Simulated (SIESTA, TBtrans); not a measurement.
## 5 atomic layers of InP(001), P-terminated, between Al(100) leads (relaxed at zero bias, lead layers held): electron transport, first of a series

Aim: the trend of the conductance over a series that starts from 5 atomic layers of InP(001), P-terminated, between Al(100) leads (relaxed at zero bias, lead layers held). The current runs along the third cell vector; the first and last atoms are layers of the leads.

Main program and level: SIESTA 5.4.2 and TBtrans 5.4.2; PBE, numerical atomic orbitals (DZP), PseudoDojo norm-conserving files converted to PSML; Green functions with half-infinite leads, in the first sound run; inputs show where later runs differ.

Report form: the programs' logs are mostly left out.

## (1) Set-up

The cell holds 31 atoms: 26 Al, 3 P and 2 In. Cell: a = 4.040 Å, b = 4.040 Å, c = 32.863 Å, α = 90.0°, β = 90.0°, γ = 90.0°. Regions: left electrode layer, 8 atoms (8 Al); scattering region, 15 atoms (10 Al, 3 P and 2 In); right electrode layer, 8 atoms (8 Al). The structure's axis is c.

## (2) Relaxation with the leads held

The cell was put together by a script, and a conductance hangs on how the channel binds, so the channel relaxes first, in a cell of fixed length. The input lists the atoms that are held; the electrode layers are among them, since they must match the electrode run.

RELAX.fdf

```
SystemLabel RELAX
NumberOfAtoms 31
NumberOfSpecies 3
%block ChemicalSpeciesLabel
  1 13 Al
  2 15 P
  3 49 In
%endblock ChemicalSpeciesLabel
LatticeConstant 1.0 Ang
%block LatticeVectors
  4.040000 0.000000 0.000000
  0.000000 4.040000 0.000000
  0.000000 0.000000 32.862575
%endblock LatticeVectors
AtomicCoordinatesFormat Ang
%block AtomicCoordinatesAndAtomicSpecies
  0.000000 0.000000 1.010000 1
  2.020000 2.020000 1.010000 1
  2.020000 0.000000 3.030000 1
  0.000000 2.020000 3.030000 1
  0.000000 0.000000 5.050000 1
  2.020000 2.020000 5.050000 1
  2.020000 0.000000 7.070000 1
  0.000000 2.020000 7.070000 1
  0.000000 0.000000 9.090000 1
  2.020000 2.020000 9.090000 1
  2.020000 0.000000 11.110000 1
  0.000000 2.020000 11.110000 1
  0.000000 0.000000 12.330328 2
  2.020000 0.000000 13.875808 3
  2.020000 2.020000 15.421288 2
  0.000000 2.020000 16.966767 3
  0.000000 0.000000 18.512247 2
  2.020000 0.000000 19.732575 1
  0.000000 2.020000 19.732575 1
  0.000000 0.000000 21.752575 1
  2.020000 2.020000 21.752575 1
  2.020000 0.000000 23.772575 1
  0.000000 2.020000 23.772575 1
  0.000000 0.000000 25.792575 1
  2.020000 2.020000 25.792575 1
  2.020000 0.000000 27.812575 1
  0.000000 2.020000 27.812575 1
  0.000000 0.000000 29.832575 1
  2.020000 2.020000 29.832575 1
  2.020000 0.000000 31.852575 1
  0.000000 2.020000 31.852575 1
%endblock AtomicCoordinatesAndAtomicSpecies
XC.Functional GGA
XC.Authors PBE
PAO.BasisSize DZP
PAO.EnergyShift 0.01 Ry
PAO.SplitNorm 0.15
Mesh.Cutoff 200 Ry
ElectronicTemperature 1200 K
Spin non-polarized
MaxSCFIterations 100
SCF.MustConverge false
SCF.DM.Tolerance 0.001
SCF.H.Tolerance 0.01 eV
SCF.Mixer.Method Pulay
SCF.Mixer.Weight 0.1
SCF.Mixer.History 8
WriteMullikenPop 1
%block kgrid.MonkhorstPack
  3 0 0 0.0
  0 3 0 0.0
  0 0 1 0.0
%endblock kgrid.MonkhorstPack
MD.TypeOfRun Broyden
MD.Steps 14
MD.MaxForceTol 0.1 eV/Ang
MD.MaxDispl 0.15 Ang
Geometry.Must.Converge false
WriteForces true
WriteMDXmol true
%block Geometry.Constraints
  atom [1 -- 8]
  atom [24 -- 31]
%endblock Geometry.Constraints
```

Launch:

```bash
$ OMP_NUM_THREADS=1 mpirun -n 4 siesta RELAX.fdf > rlx0.out
```

It took 8.4 min on 4 MPI ranks of Arm Neoverse V1, shared host; peak memory 1.3 GiB.

Relaxation path:

| step | energy less that of the first step (eV) |
| --- | --- |
| 1 | 0.0000 |
| 2 | -0.3859 |
| 3 | -0.8857 |
| 4 | -0.9150 |
| 5 | -1.0415 |
| 6 | -1.0529 |
| 7 | -1.1529 |
| 8 | -1.1540 |

The atoms that moved most (Å):

| atom | dx | dy | dz | length |
| --- | --- | --- | --- | --- |
| Al19 | 0.000 | 0.000 | 0.377 | 0.377 |
| Al11 | 0.000 | 0.000 | -0.338 | 0.338 |
| Al18 | 0.000 | 0.000 | 0.250 | 0.250 |
| Al20 | 0.000 | 0.000 | 0.250 | 0.250 |
| Al12 | 0.000 | 0.000 | -0.219 | 0.219 |
| Al9 | 0.000 | 0.000 | -0.184 | 0.184 |
| Al21 | 0.000 | 0.000 | 0.144 | 0.144 |
| Al22 | 0.000 | 0.000 | 0.131 | 0.131 |

The relaxed structure:

```xyz
31
Lattice="4.0400 0.0000 0.0000 0.0000 4.0400 0.0000 0.0000 0.0000 32.8626" Properties=species:S:1:pos:R:3 pbc="T T T"
Al    0.0000    0.0000    1.0100
Al    2.0200    2.0200    1.0100
Al    2.0200    0.0000    3.0300
Al    0.0000    2.0200    3.0300
Al    0.0000    0.0000    5.0500
Al    2.0200    2.0200    5.0500
Al    2.0200    0.0000    7.0700
Al    0.0000    2.0200    7.0700
Al    0.0000    0.0000    8.9056
Al    2.0200    2.0200    8.9990
Al    2.0200    0.0000   10.7724
Al    0.0000    2.0200   10.8909
P     0.0000    0.0000   12.3085
In    2.0200    0.0000   13.9396
P     2.0200    2.0200   15.4268
In    0.0000    2.0200   16.9173
P     0.0000    0.0000   18.5524
Al    2.0200    0.0000   19.9826
Al    0.0000    2.0200   20.1092
Al    0.0000    0.0000   22.0024
Al    2.0200    2.0200   21.8962
Al    2.0200    0.0000   23.9039
Al    0.0000    2.0200   23.8907
Al    0.0000    0.0000   25.7926
Al    2.0200    2.0200   25.7926
Al    2.0200    0.0000   27.8126
Al    0.0000    2.0200   27.8126
Al    0.0000    0.0000   29.8326
Al    2.0200    2.0200   29.8326
Al    2.0200    0.0000   31.8526
Al    0.0000    2.0200   31.8526
```

This step gave:

```
free energy                            : -5816.5327 eV
Fermi energy                           : -4.454 eV
orbitals                               : 413
largest force component on a free atom : 0.09216 eV/Å
geometry steps                         : 9
```

The path lists 8 of the run's 9 geometries; the energy of the last one is missing from the table. From the first geometry to the last the energy changes by -1.16 eV.

## (3) Bulk run of the lead

This step: PBE, numerical atomic orbitals (DZP), PseudoDojo norm-conserving files converted to PSML; periodic bulk run (SIESTA 5.4.2).

System of this step: principal layer of the lead. The cell holds 8 atoms: 8 Al. Its edges and angles: a = 4.040 Å, b = 4.040 Å, c = 8.080 Å, α = 90.0°, β = 90.0°, γ = 90.0°. The structure's axis is c.

First the electrode alone: a periodic run of one principal layer, saved for the self-energies. Its Fermi level is the reference for all that follows.

ELEC.fdf

```
SystemLabel ELEC
NumberOfAtoms 8
NumberOfSpecies 3
%block ChemicalSpeciesLabel
  1 13 Al
  2 15 P
  3 49 In
%endblock ChemicalSpeciesLabel
LatticeConstant 1.0 Ang
%block LatticeVectors
  4.040000 0.000000 0.000000
  0.000000 4.040000 0.000000
  0.000000 0.000000 8.080000
%endblock LatticeVectors
AtomicCoordinatesFormat Ang
%block AtomicCoordinatesAndAtomicSpecies
  0.000000 0.000000 1.010000 1
  2.020000 2.020000 1.010000 1
  2.020000 0.000000 3.030000 1
  0.000000 2.020000 3.030000 1
  0.000000 0.000000 5.050000 1
  2.020000 2.020000 5.050000 1
  2.020000 0.000000 7.070000 1
  0.000000 2.020000 7.070000 1
%endblock AtomicCoordinatesAndAtomicSpecies
XC.Functional GGA
XC.Authors PBE
PAO.BasisSize DZP
PAO.EnergyShift 0.01 Ry
PAO.SplitNorm 0.15
Mesh.Cutoff 250 Ry
ElectronicTemperature 300 K
Spin non-polarized
MaxSCFIterations 200
SCF.MustConverge true
SCF.DM.Tolerance 0.0001
SCF.H.Tolerance 0.001 eV
SCF.Mixer.Method Pulay
SCF.Mixer.Weight 0.05
SCF.Mixer.History 10
WriteMullikenPop 1
%block kgrid.MonkhorstPack
  6 0 0 0.0
  0 6 0 0.0
  0 0 12 0.0
%endblock kgrid.MonkhorstPack
Diag.ParallelOverK true
TS.HS.Save true
TS.DE.Save true
```

Launch:

```bash
$ OMP_NUM_THREADS=1 mpirun -n 4 siesta ELEC.fdf > s0.lead.out
```

Elapsed: 16 s, on 4 MPI ranks; peak memory 0.9 GiB.

This step gave:

```
free energy                                    : -503.9435 eV
Fermi energy                                   : -4.674 eV
orbitals                                       : 104
largest coupling past the next principal layer : 0 eV
```

SIESTA lists orbital radii in bohr. The longest on the lead's atoms, 7.97 bohr, is 4.22 Å, so two such orbitals overlap up to 8.43 Å; the nearest atoms of layers two apart are 10.30 Å apart. The projectors of the pseudopotentials let the Hamiltonian reach a little farther than the overlap.

The open system couples each principal layer to its neighbours alone. The stored Hamiltonian has no element past the next layer.

## (4) Self-consistent junction, 0 V, 31 atoms, case layers 5

This step: PBE, numerical atomic orbitals (DZP), PseudoDojo norm-conserving files converted to PSML; periodic run of the junction (SIESTA 5.4.2).

System of this step: 5 atomic layers of InP(001), P-terminated, between Al(100) leads as built, then relaxed. The cell holds 31 atoms: 26 Al, 3 P and 2 In. Cell: a = 4.040 Å, b = 4.040 Å, c = 32.863 Å, α = 90.0°, β = 90.0°, γ = 90.0°. Regions: left electrode layer, 8 atoms (8 Al); scattering region, 15 atoms (10 Al, 3 P and 2 In); right electrode layer, 8 atoms (8 Al). The structure's axis is c.

The junction runs as a periodic cell, and its Hamiltonian is saved for the transmission.

DEV.fdf

```
SystemLabel DEV
NumberOfAtoms 31
NumberOfSpecies 3
%block ChemicalSpeciesLabel
  1 13 Al
  2 15 P
  3 49 In
%endblock ChemicalSpeciesLabel
LatticeConstant 1.0 Ang
%block LatticeVectors
  4.040000 0.000000 0.000000
  0.000000 4.040000 0.000000
  0.000000 0.000000 32.862575
%endblock LatticeVectors
AtomicCoordinatesFormat Ang
%block AtomicCoordinatesAndAtomicSpecies
  0.000000 0.000000 1.010000 1
  2.020000 2.020000 1.010000 1
  2.020000 0.000000 3.030000 1
  0.000000 2.020000 3.030000 1
  0.000000 0.000000 5.050000 1
  2.020000 2.020000 5.050000 1
  2.020000 0.000000 7.070000 1
  0.000000 2.020000 7.070000 1
  0.000000 0.000000 8.905596 1
  2.020000 2.020000 8.999036 1
  2.020000 0.000000 10.772426 1
  0.000000 2.020000 10.890912 1
  0.000000 0.000000 12.308517 2
  2.020000 0.000000 13.939649 3
  2.020000 2.020000 15.426810 2
  0.000000 2.020000 16.917338 3
  -0.000000 0.000000 18.552443 2
  2.020000 -0.000000 19.982649 1
  -0.000000 2.020000 20.109201 1
  0.000000 0.000000 22.002433 1
  2.020000 2.020000 21.896237 1
  2.020000 0.000000 23.903912 1
  -0.000000 2.020000 23.890666 1
  0.000000 0.000000 25.792575 1
  2.020000 2.020000 25.792575 1
  2.020000 0.000000 27.812575 1
  0.000000 2.020000 27.812575 1
  0.000000 0.000000 29.832575 1
  2.020000 2.020000 29.832575 1
  2.020000 0.000000 31.852575 1
  0.000000 2.020000 31.852575 1
%endblock AtomicCoordinatesAndAtomicSpecies
XC.Functional GGA
XC.Authors PBE
PAO.BasisSize DZP
PAO.EnergyShift 0.01 Ry
PAO.SplitNorm 0.15
Mesh.Cutoff 250 Ry
ElectronicTemperature 300 K
Spin non-polarized
MaxSCFIterations 200
SCF.MustConverge true
SCF.DM.Tolerance 0.0001
SCF.H.Tolerance 0.001 eV
SCF.Mixer.Method Pulay
SCF.Mixer.Weight 0.05
SCF.Mixer.History 10
WriteMullikenPop 1
%block kgrid.MonkhorstPack
  6 0 0 0.0
  0 6 0 0.0
  0 0 2 0.0
%endblock kgrid.MonkhorstPack
%block TS.Elecs
  Left
  Right
%endblock TS.Elecs
%block TS.Elec.Left
  HS ELEC.TSHS
  DM-init bulk
  chemical-potential Left
  semi-inf-direction -A3
  electrode-position 1
  bulk true
  Eta 0.0001 eV
  Out-of-core true
  tbt.Out-of-core false
%endblock TS.Elec.Left
%block TS.Elec.Right
  HS ELEC.TSHS
  DM-init bulk
  chemical-potential Right
  semi-inf-direction +A3
  electrode-position end -1
  bulk true
  Eta 0.0001 eV
  Out-of-core true
  tbt.Out-of-core false
%endblock TS.Elec.Right
%block TS.ChemPots
  Left
  Right
%endblock TS.ChemPots
%block TS.ChemPot.Left
  mu V/2
  contour.eq
    begin
      C-Left
      T-Left
    end
%endblock TS.ChemPot.Left
%block TS.Contour.C-Left
  part circle
  from -40.0 eV + V/2 to -10 kT + V/2
  points 25
  method g-legendre
%endblock TS.Contour.C-Left
%block TS.Contour.T-Left
  part tail
  from prev to inf
  points 10
  method g-fermi
%endblock TS.Contour.T-Left
%block TS.ChemPot.Right
  mu -V/2
  contour.eq
    begin
      C-Right
      T-Right
    end
%endblock TS.ChemPot.Right
%block TS.Contour.C-Right
  part circle
  from -40.0 eV - V/2 to -10 kT - V/2
  points 25
  method g-legendre
%endblock TS.Contour.C-Right
%block TS.Contour.T-Right
  part tail
  from prev to inf
  points 10
  method g-fermi
%endblock TS.Contour.T-Right
TS.Elecs.Neglect.Principal true
TS.Contours.Eq.Pole 2.5 eV
%block TS.Contours.nEq
  neq
%endblock TS.Contours.nEq
%block TS.Contour.nEq.neq
  part line
  from -|V|/2 - 5 kT to |V|/2 + 5 kT
  delta 0.02 eV
  method mid-rule
%endblock TS.Contour.nEq.neq
Diag.ParallelOverK true
SaveElectrostaticPotential true
DM.UseSaveDM true
SolutionMethod diagon
TS.HS.Save true
```

Launch:

```bash
$ OMP_NUM_THREADS=1 mpirun -n 4 siesta DEV.fdf > s0.scf0.out
```

It took 3 min on 4 MPI ranks; peak memory 1.6 GiB.

Numbers from this step:

* free energy: -5816.9837 eV
* Fermi energy: -4.352 eV
* orbitals: 413
* lead step: -0.07416 eV

This run is periodic; the leads' self-energies come in only at the next step. Counted from each run's Fermi level, the end layer's on-site energies lie 0.074 eV from those of the bulk electrode, a step that scatters a little. The largest force on an atom between the electrode layers is 0.56 eV/Å.

## (5) T(E) at 0 V, 31 atoms, case layers 5

This step: PBE, numerical atomic orbitals (DZP), PseudoDojo norm-conserving files converted to PSML; Hamiltonian of the periodic cell between leads' self-energies (TBtrans 5.4.2).

With the Hamiltonian fixed, the transmission follows on an energy grid along the real axis; no further self-consistency is needed.

TBT.fdf

```
TS.Voltage 0 eV
TBT.HS DEV.TSHS
%block TBT.k
  12 0 0 0.0
  0 12 0 0.0
  0 0 1 0.0
%endblock TBT.k
%block TBT.Contour.line
  from -1.02 eV to 1.02 eV
  delta 0.04 eV
  method mid-rule
%endblock TBT.Contour.line
TBT.T.Bulk true
TBT.DOS.Gf true
TBT.T.Eig 0
TBT.Elecs.Eta 0.0001 eV
%include DEV.fdf
```

Launch:

```bash
$ OMP_NUM_THREADS=1 mpirun -n 4 tbtrans TBT.fdf > s0.tbt0.out
```

Wall time 2.2 min (4 MPI ranks); peak memory 0.26 GiB.

Numbers from this step:

```yaml
transmission_at_the_fermi_level: 0.4263
open_channels_of_the_lead: 3.173
conductance: 0.4310 G₀
conductance_per_area: 2.05e14 S/m²
thermopower: -5.603 μV/K
```

One spin. The transmission by energy, zero at the Fermi level:

energy (eV), transmission and a bar from the least value:
```
   -1.000      0.249 ##
   -0.920      0.244 #
   -0.800      0.217 
   -0.720      0.225 
   -0.600      0.267 ###
   -0.520      0.283 ###
   -0.440      0.290 ####
   -0.320      0.363 ########
   -0.240      0.392 #########
   -0.160      0.392 #########
   -0.040      0.420 ###########
    0.000      0.426 ###########
    0.040      0.436 ###########
    0.160      0.488 ##############
    0.240      0.533 ################
    0.320      0.548 #################
    0.440      0.587 ###################
    0.520      0.627 #####################
    0.600      0.684 ########################
    0.720      0.761 ############################
    0.800      0.786 ##############################
    0.920      0.796 ##############################
    1.000      0.770 #############################
```

At the mean Fermi level; k in fractions of b1, b2. Transmission by k, the first 40 of 74 rows:

| k1 | k2 | weight | t |
| --- | --- | --- | --- |
| -0.4167 | 0 | 0.01389 | 0.1902 |
| -0.3333 | 0 | 0.01389 | 0.3611 |
| -0.25 | 0 | 0.01389 | 0.4554 |
| -0.1667 | 0 | 0.01389 | 0.6622 |
| -0.08333 | 0 | 0.01389 | 0.4764 |
| 0 | 0 | 0.006944 | 0.6519 |
| 0.5 | 0 | 0.006944 | 1.84e-4 |
| -0.4167 | 0.08333 | 0.01389 | 0.0143 |
| -0.3333 | 0.08333 | 0.01389 | 0.1287 |
| -0.25 | 0.08333 | 0.01389 | 0.08026 |
| -0.1667 | 0.08333 | 0.01389 | 0.4439 |
| -0.08333 | 0.08333 | 0.01389 | 0.5515 |
| 0 | 0.08333 | 0.01389 | 0.3351 |
| 0.08333 | 0.08333 | 0.01389 | 0.5515 |
| 0.1667 | 0.08333 | 0.01389 | 0.4439 |
| 0.25 | 0.08333 | 0.01389 | 0.08026 |
| 0.3333 | 0.08333 | 0.01389 | 0.1287 |
| 0.4167 | 0.08333 | 0.01389 | 0.0143 |
| 0.5 | 0.08333 | 0.01389 | 0.9316 |
| -0.4167 | 0.1667 | 0.01389 | 0.4007 |
| -0.3333 | 0.1667 | 0.01389 | 0.7122 |
| -0.25 | 0.1667 | 0.01389 | 0.4514 |
| -0.1667 | 0.1667 | 0.01389 | 0.452 |
| -0.08333 | 0.1667 | 0.01389 | 0.5565 |
| 0 | 0.1667 | 0.01389 | 0.5694 |
| 0.08333 | 0.1667 | 0.01389 | 0.5565 |
| 0.1667 | 0.1667 | 0.01389 | 0.452 |
| 0.25 | 0.1667 | 0.01389 | 0.4514 |
| 0.3333 | 0.1667 | 0.01389 | 0.7122 |
| 0.4167 | 0.1667 | 0.01389 | 0.4007 |
| 0.5 | 0.1667 | 0.01389 | 0.1225 |
| -0.4167 | 0.25 | 0.01389 | 0.4734 |
| -0.3333 | 0.25 | 0.01389 | 0.755 |
| -0.25 | 0.25 | 0.01389 | 0.6571 |
| -0.1667 | 0.25 | 0.01389 | 0.4743 |
| -0.08333 | 0.25 | 0.01389 | 0.09017 |
| 0 | 0.25 | 0.01389 | 0.4541 |
| 0.08333 | 0.25 | 0.01389 | 0.09017 |
| 0.1667 | 0.25 | 0.01389 | 0.4743 |
| 0.25 | 0.25 | 0.01389 | 0.6571 |

Mulliken DOS an atom, one spin over height of the atomic layer and energy from the Fermi level.

Ten even steps from '0' (0.061 states/eV) to '9' (0.274 states/eV), each cell a mean:
```
5867376765
6866366776
6976366997
6965256886
5965256875
4865366865
4855255864
4865355864
4755355754
4654244654
4643144654
5854157987
5742023655
4632023555
4632022554
3521012554
4743024654
4532013554
4521012554
5631013665
5731014764
5631013554
```
Columns: height of the atomic layer (Å) from 8.95 to 23.9 (not evenly spaced); rows upwards: energy from the Fermi level (eV) from -1 to 1.

One spin. The open channels of the lead by energy, zero at the Fermi level:

| energy (eV) | open channels of the lead |
| --- | --- |
| -1.000 | 3.09 |
| -0.960 | 3.14 |
| -0.880 | 3.14 |
| -0.840 | 3.09 |
| -0.800 | 3.09 |
| -0.720 | 3.03 |
| -0.680 | 3.03 |
| -0.640 | 3.03 |
| -0.560 | 3.01 |
| -0.520 | 3.01 |
| -0.440 | 3.01 |
| -0.400 | 3.06 |
| -0.360 | 3.12 |
| -0.280 | 3.14 |
| -0.240 | 3.20 |
| -0.200 | 3.26 |
| -0.120 | 3.26 |
| -0.080 | 3.31 |
| -0.040 | 3.31 |
| 0.000 | 3.17 |
| 0.040 | 3.23 |
| 0.080 | 3.23 |
| 0.120 | 3.17 |
| 0.200 | 3.13 |
| 0.240 | 3.13 |
| 0.280 | 3.19 |
| 0.360 | 3.35 |
| 0.400 | 3.35 |
| 0.440 | 3.30 |
| 0.520 | 3.55 |
| 0.560 | 3.55 |
| 0.640 | 3.60 |
| 0.680 | 3.60 |
| 0.720 | 3.66 |
| 0.800 | 3.60 |
| 0.840 | 3.49 |
| 0.880 | 3.55 |
| 0.960 | 3.60 |
| 1.000 | 3.66 |

One spin; device region. Density of states, device against energy, zero at the Fermi level; read off at these points:

| energy (eV) | density of states, device (states/eV) |
| --- | --- |
| -1.000 | 2.34 |
| -0.920 | 2.50 |
| -0.800 | 2.39 |
| -0.720 | 2.16 |
| -0.600 | 2.29 |
| -0.520 | 2.52 |
| -0.440 | 2.08 |
| -0.320 | 2.23 |
| -0.240 | 2.33 |
| -0.160 | 2.29 |
| -0.080 | 3.66 |
| -0.040 | 2.82 |
| 0.000 | 2.57 |
| 0.040 | 2.40 |
| 0.160 | 2.54 |
| 0.240 | 2.63 |
| 0.280 | 2.96 |
| 0.320 | 2.86 |
| 0.440 | 2.72 |
| 0.480 | 3.33 |
| 0.520 | 2.72 |
| 0.600 | 2.93 |
| 0.640 | 3.29 |
| 0.720 | 3.12 |
| 0.800 | 3.64 |
| 0.920 | 3.09 |
| 1.000 | 2.94 |

The conductance is 0.431 G0. By hand: With G0 = 2e²/h = 77.48 µS, G = 0.431 × 77.48 µS = 33.4 µS, a resistance of 29.9 kΩ a cell. Mott's formula S = −(π²k²T/3e) d ln T/dE has the factor 7.33 µV/K × eV at 300 K; T(−0.05 eV) = 0.4188 and T(+0.05 eV) = 0.4467 give a slope of 0.644 per eV and S ≈ -4.72 µV/K, against -5.60 from the full integral. Per area that is a resistance of 0.00489 Ω µm², or 4.24 fΩ m² once the contact resistance of the lead's 3.234 channels (thermal mean) is taken off.

(Continued in part 2 of 2.)

[Logs are printed without paths, hosts, clocks, repeated set-up lines and the standing remarks that a program may print on its own settings, such as how far it seeks lower states.]

[Hosts, paths, dates, database ids (printed as entryN), source tags and the programs' standing remarks are cut or masked in the printed files.]
